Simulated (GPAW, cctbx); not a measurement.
# Bonding in grey As as X-rays see it

Aim: compute the bonding part of the density of grey As, find which reflections carry it, and see how it biases an ordinary refinement.

The start was typed in with rough parameters and relaxed. All numbers below are calculated.

## Step 1: Relax the structure

The density hangs on the geometry, so cell and atoms are relaxed first, with the symmetry held. The cutoff is set higher than for the density because stress converges slowly with plane waves.

Settings: GPAW 26.7.0, PBE, 570 eV, 6×6×6 k-points, Fermi–Dirac width 0.05 eV, BFGS to 0.03 eV/Å.

```text
cell
1.0
    -1.900000000    3.290896534    0.000000000
    -3.800000000    0.000000000    0.000000000
    -1.900000000    1.096965511    3.566666667
As
2
Direct
0.773000000 0.773000000 0.681000000
0.227000000 0.227000000 0.319000000
```

```console
$ OMP_NUM_THREADS=1 mpirun -n 8 gpaw python run.py > gpaw.log
```

```text
BFGS:    0       -9.367532        0.126754
BFGS:    1       -9.368048        0.105783
BFGS:    2       -9.369389        0.025143
cell  3.8219 3.8219 4.1912  62.87 62.87 60.00
volume 45.075 A^3, largest force 0.007 eV/A, largest stress 0.18 GPa
```

After 2 steps the volume has changed by +1.1 % and the energy by -0.002 eV; the largest stress left is 0.18 GPa. It took 5.4 s on 8 cores of Arm Neoverse V2 (shared host), peak memory 1.3 GiB.

Relaxed structure: R-3m (no. 166), a = 3.8219 Å, b = 3.8219 Å, c = 10.6898 Å, α = 90.00°, β = 90.00°, γ = 120.00°.

```csv
atom,mult.,x,y,z
As1,6,0,0,0.2265
```

## Step 2: Density and charge transfer

X-rays see the whole electron density, so the PAW density is rebuilt with its core regions. Subtracting spherical free atoms from the same code cancels the cores and leaves the deformation density Δρ, the part due to bonding.

Settings: PBE, 450 eV, 6×6×6 k-points, Fermi–Dirac width 0.05 eV; primitive cell of 2 atoms.

```console
$ OMP_NUM_THREADS=1 mpirun -n 8 gpaw python run.py > gpaw.log
```

```text
|iter:   1|       0s |   -9.369850 | -0.74 |       |
|iter:   2|       0s |   -9.371254 | -2.96 | -1.19 |
|iter:   3|       0s |   -9.367582c| -3.41 | -1.21 |
|iter:   4|       0s |   -9.367451c| -4.16 | -1.74 |
|iter:   5|       0s |   -9.367485c| -5.92 | -2.86 |
|iter:   6|       0s |   -9.367491c| -6.97 | -3.30 |
|iter:   7|       0s |   -9.367491c| -8.58c| -4.22c|
```

```text
gpts.py:43: UserWarning: Initial realspace grid (20,20,21) inconsistent with symmetries.
gpts.py:43: UserWarning: Initial realspace grid (20,20,21) inconsistent with symmetries.
gpts.py:43: UserWarning: Initial realspace grid (20,20,21) inconsistent with symmetries.
gpts.py:43: UserWarning: Initial realspace grid (20,20,21) inconsistent with symmetries.
gpts.py:43: UserWarning: Initial realspace grid (20,20,21) inconsistent with symmetries.
gpts.py:43: UserWarning: Initial realspace grid (20,20,21) inconsistent with symmetries.
gpts.py:43: UserWarning: Initial realspace grid (20,20,21) inconsistent with symmetries.
gpts.py:43: UserWarning: Initial realspace grid (20,20,21) inconsistent with symmetries.
gpts.py:70: UserWarning: Using symmetrized grid: (21,21,21).
gpts.py:70: UserWarning: Using symmetrized grid: (21,21,21).
gpts.py:70: UserWarning: Using symmetrized grid: (21,21,21).
gpts.py:70: UserWarning: Using symmetrized grid: (21,21,21).
gpts.py:70: UserWarning: Using symmetrized grid: (21,21,21).
gpts.py:70: UserWarning: Using symmetrized grid: (21,21,21).
gpts.py:70: UserWarning: Using symmetrized grid: (21,21,21).
gpts.py:70: UserWarning: Using symmetrized grid: (21,21,21).
grid (42, 42, 42)  electrons 66.000  moved by bonding 0.327 e
deformation density beyond 0.5 A of the nuclei: max 0.111, min -0.082 e/A^3
atom        x       y       z   Voronoi charge  moment
As1    0.7735  0.7735  0.6795     -0.000       0.00
As2    0.2265  0.2265  0.3205     -0.000       0.00
mean inner potential of superposed free atoms 15.598 V
total magnetic moment 0.000 muB
```

Deformation density in a plane through the shortest contact of the As atom at the origin, in 0.01 e/Å³ (clipped at ±99); x from -1.6 to 4.2 Å, y from 2.4 down to -2.4 Å:

```text
 11   5  -4   .   .  -1  -1  -1   0   2   3   3   1   0   0   0
  5   1  -6  -5  -3  -2  -2  -1   0   0   1   1   0  -1  -1  -1
  1   0   0   4   7   4   1  -1  -1   0   0   1   0   0  -1  -1
 -1   0   3   9  11   6   1   0  -1  -1  -1   0   0   0  -1  -1
 -1  -1   1   3   2  -1  -1   1   1  -1  -2   1   2   1   0   0
  0  -1  -2  -3   .  -5  -3   6   6   0  -2   .   2   1   0   1
  0  -1  -1   .   .   .  -1   9   9  -1   .   .   0  -1  -1   0
  1   0   1   2   .  -2   0   6   6  -3  -5   .  -3  -2  -1   0
  0   0   1   2   1  -2  -1   1   1  -1  -1   2   3   1  -1  -1
 -1  -1   0   0   0  -1  -1  -1   0   1   6  11   9   3   0  -1
 -1  -1   0   0   1   0   0  -1  -1   1   4   7   4   0   0   1
 -1  -1  -1   0   1   1   0   0  -1  -2  -2  -3  -5  -6   1   5
  0   0   0   1   3   3   2   0  -1  -1  -1   .   .  -4   5  11
```

Atoms in or within 0.15 Å of the plane: As (0.0, 0.0), As (2.5, 0.0) Å. Dots mark points within about 0.45 Å of a nucleus; large values next to them are atomic features.

Along the shortest contact from the As atom at the map's origin, As–As at 2.55 Å, Δρ is +0.11 e/Å³ at the midpoint: a bond charge, the mark of covalency. Point values carry grid noise of about 0.01 e/Å³. The run needed 7 iterations, 3.3 s.

## Step 3: From the density to structure factors

The Fourier components of Δρ, added to those of the free atoms, give the static X-ray structure factors; the Mott–Bethe relation turns them into the Fourier components V of the potential that fast electrons feel.

```text
static structure factors of the conventional cell: F in electrons, V (Mott-Bethe) in volts
   h  k  l      d  |F| table  |F| free   |F| DFT   change   |V| free  |V| DFT  change %
   0  0  3  3.5633    73.870    73.909    73.972    0.063     4.716    4.689     -0.6
   1  0  1  3.1618    24.669    24.688    24.743    0.055     1.505    1.486     -1.2
   1  0 -2  2.8140   155.686   155.816   156.086    0.269     9.022    8.950     -0.8
   1  0  4  2.0793   123.221   123.142   122.958   -0.184     6.055    6.082      0.4
   1  1  0  1.9109   143.967   143.770   143.572   -0.198     6.712    6.737      0.4
   1  0 -5  1.7959    94.637    94.459    94.169   -0.290     4.241    4.273      0.7
   0  0  6  1.7816    88.673    88.501    88.131   -0.370     3.954    3.994      1.0
   1  1  3  1.6841    58.730    58.594    58.209   -0.385     2.526    2.563      1.5
   2  0 -1  1.6354    19.911    19.861    19.315   -0.546     0.840    0.890      5.9
   2  0  2  1.5809   127.575   127.240   126.958   -0.282     5.268    5.292      0.5
   2  0 -4  1.4070   104.793   104.500   104.966    0.466     4.023    3.992     -0.8
   1  0  7  1.3866   107.589   107.289   107.175   -0.114     4.094    4.102      0.2
   2  0  5  1.3087    81.716    81.495    81.361   -0.134     3.005    3.013      0.3
   1  1  6  1.3031    76.626    76.419    76.597    0.178     2.811    2.800     -0.4
```

The largest X-ray change is -0.55 e on 2 0 -1, 2.7 % of |F|. For electrons V goes as (Z − F)/g², so a change of F counts against Z − F, which is small at low angle and wherever the atoms' terms cancel: |V| of 2 0 -1 moves by +5.9 % (0.84 to 0.89 V) against -2.7 % in |F|. The last three rows still change by up to 0.18 e; the table stops while the angles are still low. The tabulated Hartree–Fock atoms differ from the free DFT atoms by up to 0.34 e, so the choice of reference atom matters too.

## Step 4: The functional ladder

The same geometry is run with other functionals, to see whether the bonding signal is larger than the spread between approximations. Free atoms are LDA for LDA and PBE otherwise; meta-GGAs and hybrids keep PBE cores. Any other changed setting is in the row's label.

| run | ΔF 2 0 -1 (e) | ΔF 2 0 -4 (e) | ΔF 113 (e) | moved (e) | time |
| --- | --- | --- | --- | --- | --- |
| PBE | -0.546 | +0.466 | -0.385 | 0.327 | 3.3 s |
| LDA | -0.522 | +0.447 | -0.365 | 0.309 | 3.4 s |
| RPBE | -0.556 | +0.484 | -0.396 | 0.345 | 3.5 s |
| r2SCAN | -0.600 | +0.473 | -0.442 | 0.370 | 8.1 s |
| PBE 300 eV | -0.546 | +0.466 | -0.386 | 0.325 | 3 s |
| PBE 650 eV | -0.546 | +0.466 | -0.385 | 0.325 | 3.9 s |
| PBE 3×3×3 | -0.535 | +0.466 | -0.333 | 0.316 | 2.9 s |
| PBE 150 eV (unsound) | -0.546 | +0.473 | -0.382 | 0.329 | 2.6 s |

At the base's settings ΔF(2 0 -1) spans -0.600 to -0.522 e, a spread of 14 % of the PBE value; over the three listed reflections the spread is at most 20 %, so sign and size hold across the functionals. The run marked unsound (cutoff far too low) misses ΔF(2 0 -1) by 0.000 e. Times are from shared hosts.

## Step 5: Refining ordinary atoms against data with bonding

Routine crystallography fits spherical atoms. To see the bias, intensities are simulated from tabulated atoms plus the DFT change ΔF, so that bonding alone can misfit (2096 reflections of the full sphere, merged to the counts below, to 0.45 Å, 1 % proportional noise plus counting noise, assumed isotropic U as listed, Δρ smeared by the mean U) and refined with cctbx over different ranges.

| range | data | R1 | GooF | U As1 (true 0.0051) | largest shift (Å) | Δρ max, min (e/Å³) |
| --- | --- | --- | --- | --- | --- | --- |
| all data | 225 | 0.0031 | 0.98 | 0.0051 | 0.0001 | 0.21, -0.15 |
| low resolution, d > 0.84 | 41 | 0.0025 | 1.22 | 0.0050 | 0.0001 | 0.11, -0.08 |
| high order, d < 0.75 | 169 | 0.0036 | 0.92 | 0.0051 | 0.0001 | 0.19, -0.12 |

With all data GooF is 0.98, so at this noise the bonding hardly shows; the top residual peak lies 1.26 Å from As and 2.43 Å from As. No U is off by more than 3 s.u. at low resolution.

## Step 6: Answer

Bonding moves 0.33 e in the primitive cell of grey As and changes the structure factors of the conventional cell in the table above by at most 0.55 e (2 0 -1, 2.7 %). The shortest bond, As–As, has Δρ = +0.11 e/Å³ at its midpoint, a covalent bond charge. At the base's settings ΔF(2 0 -1) spans -0.600 to -0.522 e, a spread of 14 % of the PBE value; over the three listed reflections the spread is at most 20 %, so sign and size hold across the functionals. With all data GooF is 0.98, so at this noise the bonding hardly shows. Limits: static density, frozen cores, no spin–orbit coupling.

[Outputs are excerpts: Python notices, other lines and further rows are left out; steps that failed or that the build refused (PBEsol, TPSS) are not shown.]

[Logs are printed without paths, hosts, clocks, repeated set-up lines and the standing remarks that a program may print on its own settings, such as how far it seeks lower states.]
